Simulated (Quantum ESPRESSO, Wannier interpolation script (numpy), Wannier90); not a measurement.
# 1T MoS2 monolayer: spin Hall conductivity from Wannier functions, part 2 of 3

Aim: the intrinsic spin Hall conductivity of 1T MoS2 monolayer and its change with filling.

Quantum ESPRESSO and Wannier90; PBE, plane waves, spinors with spin–orbit coupling; Wannier interpolation.

So far. Step 3 (Relaxation): Over 5 geometries the lattice constant goes from 3.202 to 3.199 Å and the thickness between the outer atoms from 3.15 to 3.16 Å; the total force ends at 0.0011 eV/Å. Step 4 (SCF on spinors): The run, held to time reversal, converged; its Fermi energy lies at 1.07 eV on this program's zero.

## 8. Wannier90

Level of this step: PBE plane-wave DFT on spinors with spin-orbit coupling, PseudoDojo norm-conserving fully relativistic potentials; Wannier functions (Wannier90).

The subspace is chosen for smoothness across the zone with the frozen states kept; with no localisation steps the functions are the projections of the trial orbitals on that subspace.

w.win

```
num_wann = 28
num_bands = 94
exclude_bands = 1-8
dis_win_max = 23.16
dis_froz_max = 4.07
dis_num_iter = 40
dis_conv_tol = 1e-7
dis_mix_ratio = 0.8
num_iter = 0
conv_tol = 1e-6
conv_window = 4
num_print_cycles = 50
guiding_centres = true
spinors = true
spn_formatted = true
write_u_matrices = true
begin projections
f=-0.000000,-0.000000,0.500000:s;d
f=0.333333,0.666667,0.598774:s;p
f=0.666667,0.333333,0.401226:s;p
end projections
begin unit_cell_cart
ang
 3.19903769 0.00000000 0.00000000
 -1.59951885 2.77044791 0.00000000
 0.00000000 0.00000000 15.99000000
end unit_cell_cart
begin atoms_frac
Mo -0.00000000 -0.00000000 0.50000000
S 0.33333333 0.66666667 0.59877371
S 0.66666667 0.33333333 0.40122629
end atoms_frac
mp_grid = 5 5 1
begin kpoints
 0.0000000000 0.0000000000 0.0000000000
 0.0000000000 0.2000000000 0.0000000000
 0.0000000000 0.4000000000 0.0000000000
 ... (the rest of the uniform mesh)
end kpoints
```

Started as:

```sh
> OMP_NUM_THREADS=1 mpirun -n 4 wannier90.x w > wannier90.out
```

Output:

```text
[excerpt: banners, tables of k-points and intermediate centres left out]
                                    SYSTEM
                                    ------
                              Lattice Vectors (Ang)
                    a_1     3.199038   0.000000   0.000000
                    a_2    -1.599519   2.770448   0.000000
                    a_3     0.000000   0.000000  15.990000
                   Unit Cell Volume:     141.71565  (Ang^3)
                        Reciprocal-Space Vectors (Ang^-1)
                    b_1     1.964086   1.133966  -0.000000
                    b_2     0.000000   2.267931   0.000000
                    b_3     0.000000  -0.000000   0.392945
 *----------------------------------------------------------------------------*
 |   Site       Fractional Coordinate          Cartesian Coordinate (Ang)     |
 +----------------------------------------------------------------------------+
 | mo   1   0.00000   0.00000   0.50000   |    0.00000   0.00000   7.99500    |
 | s    1   0.33333   0.66667   0.59877   |   -0.00000   1.84697   9.57439    |
 | s    2   0.66667   0.33333   0.40123   |    1.59952   0.92348   6.41561    |
 *----------------------------------------------------------------------------*
                                ------------
                                K-POINT GRID
                                ------------
             Grid size =  5 x  5 x  1      Total points =   25
 *---------------------------------- MAIN ------------------------------------*
 |  Number of Wannier Functions               :                28             |
 |  Number of Objective Wannier Functions     :                28             |
[... cut ...]
 | Iter  Delta Spread     RMS Gradient      Spread (Ang^2)            |<-- CONV
 +--------------------------------------------------------------------+<-- CONV
 Initial State
      0     0.408E+02     0.0000000000       40.7886084675             <-- CONV
 Final State
  WF centre and spread    1  (  0.000000,  0.000000,  7.995000 )     2.75372146
  WF centre and spread    2  ( -0.000000, -0.000000,  7.995000 )     2.75372147
  WF centre and spread    3  ( -0.000000, -0.000000,  7.995000 )     1.39627250
  WF centre and spread    4  (  0.000000,  0.000000,  7.995000 )     1.39627250
  WF centre and spread    5  (  0.000000,  0.000000,  7.995000 )     1.30169160
  WF centre and spread    6  ( -0.000000,  0.000000,  7.995000 )     1.30169160
  WF centre and spread    7  (  0.000000,  0.000000,  7.995000 )     1.30168781
  WF centre and spread    8  ( -0.000000, -0.000000,  7.995000 )     1.30168781
  WF centre and spread    9  (  0.000000,  0.000000,  7.995000 )     1.31730591
  WF centre and spread   10  ( -0.000000,  0.000000,  7.995000 )     1.31730592
  WF centre and spread   11  (  0.000000, -0.000000,  7.995000 )     1.31730525
  WF centre and spread   12  ( -0.000000, -0.000000,  7.995000 )     1.31730525
  WF centre and spread   13  ( -0.000015,  1.846974,  9.556309 )     1.01880425
  WF centre and spread   14  ( -0.000015,  1.846974,  9.556309 )     1.01880425
  WF centre and spread   15  ( -0.000001,  1.846966,  9.584717 )     1.52562375
  WF centre and spread   16  ( -0.000001,  1.846966,  9.584717 )     1.52562375
  WF centre and spread   17  (  0.000014,  1.831727,  9.558950 )     1.47935817
  WF centre and spread   18  (  0.000014,  1.831727,  9.558950 )     1.47935816
  WF centre and spread   19  ( -0.000001,  1.862696,  9.558949 )     1.47937369
  WF centre and spread   20  ( -0.000001,  1.862696,  9.558949 )     1.47937369
  WF centre and spread   21  (  1.599534,  0.923474,  6.433691 )     1.01880424
  WF centre and spread   22  (  1.599534,  0.923474,  6.433691 )     1.01880424
  WF centre and spread   23  (  1.599519,  0.923482,  6.405283 )     1.52562374
  WF centre and spread   24  (  1.599519,  0.923482,  6.405283 )     1.52562374
  WF centre and spread   25  (  1.599504,  0.938721,  6.431050 )     1.47935816
  WF centre and spread   26  (  1.599504,  0.938721,  6.431050 )     1.47935816
  WF centre and spread   27  (  1.599519,  0.907752,  6.431051 )     1.47937368
  WF centre and spread   28  (  1.599519,  0.907752,  6.431051 )     1.47937368
  Sum of centres and spreads ( 12.796151, 22.163583,223.860000 )    40.78860844
         Spreads (Ang^2)       Omega I      =    31.743064652
        ================       Omega D      =     0.040145790
                               Omega OD     =     9.005398026
    Final Spread (Ang^2)       Omega Total  =    40.788608467
 Writing checkpoint file w.chk... done
 *---------------------------------------------------------------------------*
 |                               PLOTTING                                    |
 *---------------------------------------------------------------------------*
 All done: wannier90 exiting
```

Numbers from this step:

```yaml
gauge_invariant_spread: 31.74 Å²
diagonal_spread: 0.04015 Å²
off_diagonal_spread: 9.005 Å²
total_spread: 40.79 Å²
```

## 9. Check of the interpolation

Before any sum the model is held against the path.

w.win

```
(the same file with)
geninterp = true
```

Started as:

```sh
> OMP_NUM_THREADS=1 postw90.x w > geninterp.out
```

Output:

```text
[excerpt: banners, tables of k-points and intermediate centres left out]
                                    SYSTEM
                                    ------
                              Lattice Vectors (Ang)
                    a_1     3.199038   0.000000   0.000000
                    a_2    -1.599519   2.770448   0.000000
                    a_3     0.000000   0.000000  15.990000
                   Unit Cell Volume:     141.71565  (Ang^3)
                        Reciprocal-Space Vectors (Ang^-1)
                    b_1     1.964086   1.133966  -0.000000
                    b_2     0.000000   2.267931   0.000000
                    b_3     0.000000  -0.000000   0.392945
 *----------------------------------------------------------------------------*
 |   Site       Fractional Coordinate          Cartesian Coordinate (Ang)     |
 +----------------------------------------------------------------------------+
 | mo   1   0.00000   0.00000   0.50000   |    0.00000   0.00000   7.99500    |
 | s    1   0.33333   0.66667   0.59877   |   -0.00000   1.84697   9.57439    |
 | s    2   0.66667   0.33333   0.40123   |    1.59952   0.92348   6.41561    |
 *----------------------------------------------------------------------------*
 *-------------------------------- POSTW90 -----------------------------------*
 |  Number of Wannier Functions               :                28             |
 |  Number of electrons per state             :                 1             |
 |  Scissor shift applied to conduction bands :             0.000             |
 |  Number of valence bands                   :       not defined             |
 |  Fermi energy (eV)                         :             0.000             |
 |  Output verbosity (1=low, 5=high)          :                 1             |
[... cut ...]
 *----------------------------------------------------------------------------*
 *----------------------------------------------------------------------------*
 *------------------------Generic Band Interpolation--------------------------*
 |  Compute Properties at given k-points      :                 T             |
 |  Calculate band gradients                  :                 F             |
 |  Write data into a single file             :                 T             |
 *----------------------------------------------------------------------------*
 *---------------------------------- K-MESH ----------------------------------*
 +----------------------------------------------------------------------------+
 |                    Distance to Nearest-Neighbour Shells                    |
 |                    ------------------------------------                    |
 |          Shell             Distance (Ang^-1)          Multiplicity         |
 |          -----             -----------------          ------------         |
 +----------------------------------------------------------------------------+
 | The b-vectors are chosen automatically                                     |
 | The following shells are used:                       1,  2                 |
 +----------------------------------------------------------------------------+
 |                        Shell   # Nearest-Neighbours                        |
 |                        -----   --------------------                        |
 |                          1               2                                 |
 |                          2               6                                 |
 +----------------------------------------------------------------------------+
 | Completeness relation is fully satisfied [Eq. (B1), PRB 56, 12847 (1997)]  |
 +----------------------------------------------------------------------------+
 |                  b_k Vectors (Ang^-1) and Weights (Ang^2)                  |
 |                  ----------------------------------------                  |
 |            No.         b_k(x)      b_k(y)      b_k(z)        w_b           |
 |            ---        --------------------------------     --------        |
 +----------------------------------------------------------------------------+
 |                           b_k Directions (Ang^-1)                          |
 |                           -----------------------                          |
 |            No.           x           y           z                         |
 |            ---        --------------------------------                     |
 +----------------------------------------------------------------------------+
 Reading restart information from file w.chk :
 written on   at 00:39:17 ... done
 *---------------------------------------------------------------------------*
 |                      Generic Band Interpolation routines                  |
 *---------------------------------------------------------------------------*
 |                                All done.                                  |
 *---------------------------------------------------------------------------*
 *===========================================================================*
 *===========================================================================*
 All done: postw90 exiting
```

Wannier model against the run's bands. Electronic bands along the path, in eV, zero at the Fermi level; # counts the bands kept:

| point | #11 | #12 | #13 | #14 | #15 | #16 | #17 | #18 |
| --- | --- | --- | --- | --- | --- | --- | --- | --- |
| Γ | -0.92 | -0.92 | -0.82 | -0.82 | -0.30 | -0.30 | -0.21 | -0.21 |
| halfway | -1.95 | -1.95 | -1.43 | -1.43 | 0.60 | 0.60 | 0.78 | 0.78 |
| M | -2.04 | -2.04 | -1.57 | -1.57 | 0.96 | 0.96 | 1.58 | 1.58 |
| halfway | -2.90 | -2.90 | -0.62 | -0.62 | 0.94 | 0.94 | 1.41 | 1.41 |
| K | -3.86 | -3.86 | 0.45 | 0.45 | 0.54 | 0.54 | 0.84 | 0.84 |
| halfway | -2.10 | -2.10 | -0.74 | -0.74 | 0.03 | 0.03 | 1.20 | 1.20 |
| Γ | -0.92 | -0.92 | -0.82 | -0.82 | -0.30 | -0.30 | -0.21 | -0.21 |

The same for DFT:

| point | #11 | #12 | #13 | #14 | #15 | #16 | #17 | #18 |
| --- | --- | --- | --- | --- | --- | --- | --- | --- |
| Γ | -0.92 | -0.92 | -0.82 | -0.82 | -0.30 | -0.30 | -0.21 | -0.21 |
| M | -2.05 | -2.05 | -1.62 | -1.62 | 1.02 | 1.02 | 1.75 | 1.75 |
| K | -3.69 | -3.69 | 0.45 | 0.45 | 0.52 | 0.52 | 0.78 | 0.78 |
| Γ | -0.92 | -0.92 | -0.82 | -0.82 | -0.30 | -0.30 | -0.21 | -0.21 |

This step gave:

```yaml
miss_along_the_path_near_the_fermi_energy_r_m_s: 0.0274 eV
miss_along_the_path_near_the_fermi_energy_largest: 0.0803 eV
```

[end of part 2 of 3]

[Logs and program files are shortened in this print: banners, set-up blocks, solver, clock and traceback lines can be left out without a mark of their own.]

[Logs are printed without paths, hosts, clocks, repeated set-up lines and the standing remarks that a program may print on its own settings, such as how far it seeks lower states.]

[Hosts, paths, dates, database ids (printed as entryN), source tags and the programs' standing remarks are cut or masked in the printed files.]

[Where a cell is said to come from a database of computed structures, the database is the Materials Project.]

[Lattice constants of own cells that a recipe calls measured were typed without a cited source.]

[This study's Quantum ESPRESSO runs used version 7.5.]
